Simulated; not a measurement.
# Lattice dynamics of SnGe (model cell, started as NiAs type), part 2 of 2

Task: relax SnGe (model cell, started as NiAs type), then find its harmonic phonons.

DFT PBEsol, scalar-relativistic, plane waves, PAW; PAW set soft_1.

So far. Step 4 (Tight relaxation): The forces vanish by symmetry and the pressure is -0.001 GPa, within the tolerances set. The cell now holds 23.94 Å³/atom. Step 5 (Modes at Γ): Before it was imposed, the acoustic sum rule was missed by 9.2e-5 eV/Å². Small misses are needed for a sound result but don't prove that mesh and cutoff are converged. The lowest optical mode is real, 87.8 cm⁻¹. The relaxed cell has a = 4.115, c = 6.530 Å (conventional setting).

The structure was built from a prototype and need not be the compound's stable phase.

## 6. Response at finite wavevector

Stability and thermal properties need the whole zone. Linear response on a 3×3×2 q mesh gives force constants as far as a supercell of that size would.

Input file input.yaml:

```yaml
crystal:
  lattice:
    - [4.114802511, 0.0, 0.0]
    - [-2.0574012555, 3.5635235061, 0.0]
    - [0.0, 0.0, 6.5301797551]
  atoms:
    - { symbol: Ge, position: [0.0, 0.0, 0.0] }
    - { symbol: Ge, position: [0.0, 0.0, 0.5] }
    - { symbol: Sn, position: [0.3333333333, 0.6666666667, 0.25] }
    - { symbol: Sn, position: [0.6666666667, 0.3333333333, 0.75] }
kpoints:
  mp_grid: { grid: [12, 12, 8] }
hamiltonian:
  xc: pbesol
  pseudopotentials: { kind: paw, paw: { folder: soft_1 }, xc_functional: pbe }
scf:
  occupations: { method: methfessel_paxton, width: 0.2 }
output:
  eigenvalues: true
phonons:
  method: dfpt
  qmesh: [3, 3, 2]
  temperatures: { t_max: 1000, t_step: 50 }
  qpath:
    path:
      - [[0.0, 0.0, 0.0], [0.5, 0.0, 0.0], [0.33333333, 0.33333333, 0.0], [0.0, 0.0, 0.0], [0.0, 0.0, 0.5], [0.5, 0.0, 0.5], [0.33333333, 0.33333333, 0.5], [0.0, 0.0, 0.5]]
      - [[0.5, 0.0, 0.5], [0.5, 0.0, 0.0]]
      - [[0.33333333, 0.33333333, 0.5], [0.33333333, 0.33333333, 0.0]]
    npoints: 10
```

On the command line:

```bash
dft run input.yaml --threads 4 --pin off --max-ram 10240MiB --backend cpu --events-out ev --progress --plain --runs-dir out
```

Run time: 14 min. Hardware: 4 threads of AMD EPYC 7R13 (Zen 3), shared host; peak memory 4.7 GiB; 55 min of CPU time.

Numbers from this step:

```
sum-rule residual before enforcement                    : 4.81e-5 eV/Å²
lowest frequency on the path                            : 0 cm⁻¹
highest frequency on the path or at a solved wavevector : 159.0 cm⁻¹
mean frequency                                          : 96.1 cm⁻¹
Debye temperature (second moment)                       : 194 K
logarithmic mean frequency                              : 85 cm⁻¹
lowest mode on the q mesh (acoustic modes at Γ apart)   : 24.71 cm⁻¹
zero-point energy per atom                              : 17.87 meV
heat capacity at 300 K                                  : 24.43 J/(mol atoms K)
vibrational entropy at 300 K                            : 47.59 J/(mol atoms K)
```

Frequencies (cm⁻¹) solved at each irreducible wavevector; negative means imaginary. Frequencies by wavevector, by row:

```
q in reciprocal lattice units  star  mode 1  mode 2  mode 3  mode 4  mode 10  mode 11  mode 12
                        0 0 0     1       0       0       0    87.8    137.6    146.8    146.8
                     0 0 -0.5     1    48.9    48.9    48.9    48.9    121.8    121.8    121.8
                   0 0.3333 0     6    26.4    40.1    54.6    71.2    141.4    154.1      156
                0 0.3333 -0.5     6    29.5    29.5    59.9    59.9      135    147.2    147.2
              0.3333 0.3333 0     2    24.7    61.1    61.1    69.4    139.1    139.1      159
           0.3333 0.3333 -0.5     2    41.6    41.6    44.1    44.1    137.4    155.1    155.1
```

Interpolated from a 3×3×2 q mesh. Phonon branches along the path, in cm⁻¹:

```
    point  branch 1  branch 2  branch 3  branch 4  branch 9  branch 10  branch 11  branch 12
        Γ         0         0         0        88       115        138        147        147
  halfway        24        42        66        73       132        137        153        153
        M        26        29        37        73       123        151        155        158
  halfway        32        44        51        72       130        149        149        158
        K        25        61        61        69       138        139        139        159
  halfway        39        49        66        66       134        142        146        156
        Γ         0         0         0        88       115        138        147        147
  halfway        23        23        44        74       108        125        139        139
        A        49        49        49        49       122        122        122        122
  halfway        28        28        57        57       131        131        142        142
        L        51        51        62        62       139        139        146        146
  halfway        40        40        57        57       140        140        151        151
        H        42        42        44        44       137        137        155        155
  halfway        22        22        61        61       136        136        144        144
        A        49        49        49        49       122        122        122        122
jump to L        51        51        62        62       139        139        146        146
  halfway        40        40        44        70       128        148        151        155
        M        26        29        37        73       123        151        155        158
jump to H        42        42        44        44       137        137        155        155
  halfway        29        50        50        62       126        150        150        153
        K        25        61        61        69       138        139        139        159
```

Tetrahedra on a 18×18×10 mesh, mean over bins of 2 cm-1. Interpolated from a 3×3×2 q mesh. Phonon density of states against wavenumber; read off at these points:

```
wavenumber (cm⁻¹)  phonon density of states (1/cm⁻¹/cell)
              1.0                                  2.0e-5
              7.0                                  7.5e-4
             11.0                                 0.00237
             17.0                                 0.00691
             23.0                                  0.0622
             29.0                                  0.0837
             33.0                                  0.0847
             39.0                                  0.0868
             45.0                                  0.0539
             51.0                                  0.0667
             55.0                                  0.0929
             61.0                                  0.0640
             67.0                                  0.0727
             71.0                                   0.124
             77.0                                  0.0700
             83.0                                  0.0865
             89.0                                   0.106
             91.0                                   0.167
             93.0                                  0.0976
             99.0                                  0.0481
            105.0                                  0.0472
            109.0                                  0.0571
            115.0                                  0.0744
            121.0                                  0.0740
            127.0                                  0.0819
            131.0                                  0.0869
            137.0                                   0.108
            141.0                                   0.180
            143.0                                   0.142
            149.0                                   0.158
            151.0                                   0.174
            153.0                                   0.143
            159.0                                  0.0188
```

The partial phonon density of states has structure finer than the step of the table below, so its rows give means over 10 cm⁻¹, whole bins alone (the curve runs from -10 to 174 cm⁻¹). Peaks (cm⁻¹: height): Ge 70.9: 0.0545, 149.5: 0.0988; Sn 30.5: 0.0513, 55.9: 0.0474, 90.6: 0.0903, 150.7: 0.0589.

Phonopy on the run's constants, 15x15x9 mesh, Gaussian sigma 2.0 cm-1. Interpolated from a 3×3×2 q mesh. Partial phonon density of states against wavenumber; means over each step; values in 1/cm⁻¹/cell:

```
wavenumber (cm⁻¹)      Ge       Sn
                0  6.4e-5   1.1e-4
               10  9.7e-4  0.00156
               20  0.0114   0.0197
               30  0.0279   0.0462
               40  0.0305   0.0471
               50  0.0275   0.0403
               60  0.0311   0.0405
               70  0.0440   0.0457
               80  0.0346   0.0470
               90  0.0351   0.0736
              100  0.0248   0.0300
              110  0.0317   0.0294
              120  0.0448   0.0312
              130  0.0584   0.0327
              140  0.0857   0.0482
              150  0.0897   0.0534
              160  0.0216   0.0133
```

Harmonic thermodynamic functions per atom, from the density of states. Interpolated from a 3×3×2 q mesh. Thermodynamic functions, by row:

```
T (K)  F_vib (meV/atom)  S (J/mol-atom/K)  C_V (J/mol-atom/K)
    0             17.87                 0                   0
   50             15.98             9.779               13.94
  100              7.56             22.11               20.93
  200            -24.25              37.8               23.81
  300            -68.82             47.59               24.43
  400              -122             54.66               24.65
  500            -181.6             60.17               24.75
  600            -246.4             64.69               24.81
  700            -315.4             68.52               24.85
  800            -388.2             71.84               24.87
  900            -464.2             74.77               24.88
 1000            -543.1             77.39               24.89
```

Harmonic mean-square displacement, third of the trace. Interpolated from a 3×3×2 q mesh. Mean square displacements, by row:

```
T (K)  Ge1 U_eq (Å²)  Ge2 U_eq (Å²)  Sn3 U_eq (Å²)  Sn4 U_eq (Å²)
    0        0.00291        0.00291        0.00217        0.00217
  100        0.00816        0.00816        0.00704        0.00704
  300        0.02307        0.02307        0.02026        0.02026
  600        0.04585        0.04585        0.04034        0.04034
```

Symmetry leaves 6 wavevectors to solve. The lowest mode among them, the acoustic zeros apart, lies at q = (0.333, 0.333, 0) and is real, 24.7 cm⁻¹.

## 7. Isotope substitution, element Ge, natural mass 72.63 amu

An isotope changes the mass and not the force constants, so no new electronic calculation is needed; the shifts show which modes move this element.

The same force constants with the mass of Ge changed from 72.630 to 75.921 u (phonopy, no LO-TO term). Both lists are sorted by frequency; levels can cross, so a row need not hold one and the same mode. Modes under 3 cm⁻¹ are left out. Isotope shifts, by row, the first 40 of 45 rows:

```
            q  rank  natural mass (cm⁻¹)  changed mass (cm⁻¹)
        0 0 0     4                87.81                85.88
        0 0 0     5                87.81                85.88
        0 0 0     6                100.1                100.1
        0 0 0     7                100.1                100.1
        0 0 0     8                103.2                101.8
        0 0 0     9                115.1                115.1
        0 0 0    10                137.6                134.5
        0 0 0    11                146.8                144.8
        0 0 0    12                146.8                144.8
     0 0 -0.5     1                48.91                48.38
     0 0 -0.5     2                48.91                48.38
     0 0 -0.5     3                48.91                48.38
     0 0 -0.5     4                48.91                48.38
     0 0 -0.5     5                82.96                82.96
     0 0 -0.5     6                82.96                82.96
     0 0 -0.5     7                94.66                92.59
     0 0 -0.5     8                94.66                92.59
     0 0 -0.5     9                121.8                120.5
     0 0 -0.5    10                121.8                120.5
     0 0 -0.5    11                121.8                120.5
     0 0 -0.5    12                121.8                120.5
   0 0.3333 0     1                26.38                26.14
   0 0.3333 0     2                40.12                39.74
   0 0.3333 0     3                 54.6                54.17
   0 0.3333 0     4                71.17                70.17
   0 0.3333 0     5                 89.3                88.82
   0 0.3333 0     6                93.75                91.69
   0 0.3333 0     7                94.76                94.12
   0 0.3333 0     8                97.97                97.96
   0 0.3333 0     9                132.7                130.6
   0 0.3333 0    10                141.4                139.3
   0 0.3333 0    11                154.1                152.1
   0 0.3333 0    12                  156                153.8
0 0.3333 -0.5     1                29.48                29.24
0 0.3333 -0.5     2                29.48                29.24
0 0.3333 -0.5     3                59.92                59.36
0 0.3333 -0.5     4                59.92                59.36
0 0.3333 -0.5     5                86.01                85.28
0 0.3333 -0.5     6                86.01                85.28
0 0.3333 -0.5     7                121.2                119.5
```

A mode of this element alone would shift by -2.19 %. The highest zone-centre frequency without the field goes from 146.8 to 144.8 cm⁻¹ (-1.4 %). The product of the frequency ratios over all optical modes at Γ is 0.898; the product rule, (m/m′)^(3k/2) (M′/M)^(3/2) with k = 2 such atoms and M the mass of the cell, gives 0.898.

## 8. Isotope substitution, element Sn, natural mass 118.71 amu

The same for Sn, from 118.71 to 123.91 u.

A mode of this element alone would shift by -2.12 %. The highest zone-centre frequency without the field goes from 146.8 to 145.6 cm⁻¹ (-0.8 %). The product of the frequency ratios over all optical modes at Γ is 0.915; the product rule, (m/m′)^(3k/2) (M′/M)^(3/2) with k = 2 such atoms and M the mass of the cell, gives 0.915.

## 9. Outcome

| Item | Value |
| --- | --- |
| space group after relaxation (within 0.01 Å) | P6_3/mmc |
| volume per atom | 23.9 Å³ |
| electronic character | no gap on this mesh |
| highest optical mode at the zone centre (no LO-TO term) | 147 cm⁻¹ |
| lowest optical zone-centre mode | 87.8 cm⁻¹ |
| lowest mode on the q mesh (acoustic modes at Γ apart) | 24.7 cm⁻¹ |
| highest frequency on the path or at a solved wavevector | 159 cm⁻¹ |
| zero-point energy per atom | 17.9 meV |
| heat capacity at 300 K | 24.4 J/(mol atoms K) |
| vibrational entropy at 300 K | 47.6 J/(mol atoms K) |
| Debye temperature (second moment) | 194 K |
| imaginary modes on the 3×3×2 q mesh | none |

In words: The structure is a minimum as far as tested: no mode is imaginary at the 6 irreducible wavevectors of the 3×3×2 mesh, and the softest away from the acoustic zeros lies at 25 cm⁻¹. The optical modes at Γ span 88 to 147 cm⁻¹. With no gap, or one that is small against the smearing, the frequencies hang on the k mesh and the smearing, most of all near Kohn anomalies. Spin-orbit coupling is left out, which can matter for the heavy elements here. The PAW files were made for PBE and serve the other functionals too. The starting cell was built on a prototype and not taken from a measurement, so the phase need not exist. These are harmonic frequencies at zero temperature: anharmonic shifts, linewidths and thermal expansion are left out.

[Logs are printed without paths, hosts, clocks, repeated set-up lines and the standing remarks that a program may print on its own settings, such as how far it seeks lower states.]

[Hosts, paths, dates, database ids (printed as entryN), source tags and the programs' standing remarks are cut or masked in the printed files.]
